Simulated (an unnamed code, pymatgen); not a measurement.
## Powder pattern of RbNbS₃

Space group Pm-3m (no. 221), a = 4.8807 Å.

| site | atom | x | y | z |
| --- | --- | --- | --- | --- |
| 1a | Nb | 0 | 0 | 0 |
| 1b | Rb | 1/2 | 1/2 | 1/2 |
| 3d | S | 0 | 0 | 1/2 |

A made-up structure: cell and coordinates come from a r2SCAN relaxation of a made-up starting structure.

Give the powder pattern for neutrons of λ = 1.909 Å, 2θ from 5° to 125° (lines of intensity 1 or more; no thermal factor).

```tsv
2θ (°)	d (Å)	I	hkl
22.555	4.8807	3.8	100
32.111	3.4512	62.6	110
39.599	2.8179	16.4	111
46.050	2.4404	65.8	200
51.863	2.1827	3.3	210
57.245	1.9926	45.7	211
67.165	1.7256	72.8	220
71.845	1.6269	2.5	221, 300
76.403	1.5434	30.6	310
80.874	1.4716	16.6	311
85.290	1.4089	36.6	222
89.678	1.3537	1.6	320
94.064	1.3044	50.4	321
102.936	1.2202	24.3	400
107.478	1.1838	3.0	322, 410
112.138	1.1504	35.9	411, 330
116.958	1.1197	14.0	331
121.993	1.0914	100.0	420
```

The strongest lines are 420 at 121.99°, 220 at 67.17° and 200 at 46.05°. These are simulated lines (pymatgen; kinematic powder neutron diffraction, constant wavelength, bound coherent scattering lengths of natural elements, Lorentz factor 1/(sin² θ cos θ), nuclear scattering alone).

Intensity goes as |F|² × multiplicity × Lorentz factor, with F = Σ b exp(−B s²) × Σ exp 2πi(hx + ky + lz) over the elements, s = sin θ/λ (b in fm):

| hkl | s (Å⁻¹) | Nb: b·T × phase sum | Rb: b·T × phase sum | S: b·T × phase sum | abs F | m | L | I |
| --- | --- | --- | --- | --- | --- | --- | --- | --- |
| 420 | 0.458 | 7.05 × (1.00) | 7.09 × (1.00) | 2.85 × (3.00) | 22.7 | 24 | 2.7 | 100.0 |
| 211 | 0.251 | 7.05 × (1.00) | 7.09 × (1.00) | 2.85 × (-1.00) | 11.3 | 24 | 5.0 | 45.7 |
| 100 | 0.102 | 7.05 × (1.00) | 7.09 × (-1.00) | 2.85 × (1.00) | 2.8 | 6 | 26.7 | 3.8 |

For 420, |F| is 100 % of what all atoms in phase would give; for 100 it is 12 %.

Wall times of the underlying runs (RbNbS3), all on 4 threads of Arm Neoverse V2, shared host:

| program | run | level | atoms | k-mesh | cutoff | wall time |
| --- | --- | --- | --- | --- | --- | --- |
| pymatgen | neutron powder pattern | – | – | – | – | 1.2 s |
| unnamed code | cell relaxation | r2SCAN | 5 | 5×5×5 | 500 eV | 8.2 s |

[Logs are printed without paths, hosts, clocks, repeated set-up lines and the standing remarks that a program may print on its own settings, such as how far it seeks lower states.]

[A formula made up here can match a known compound.]
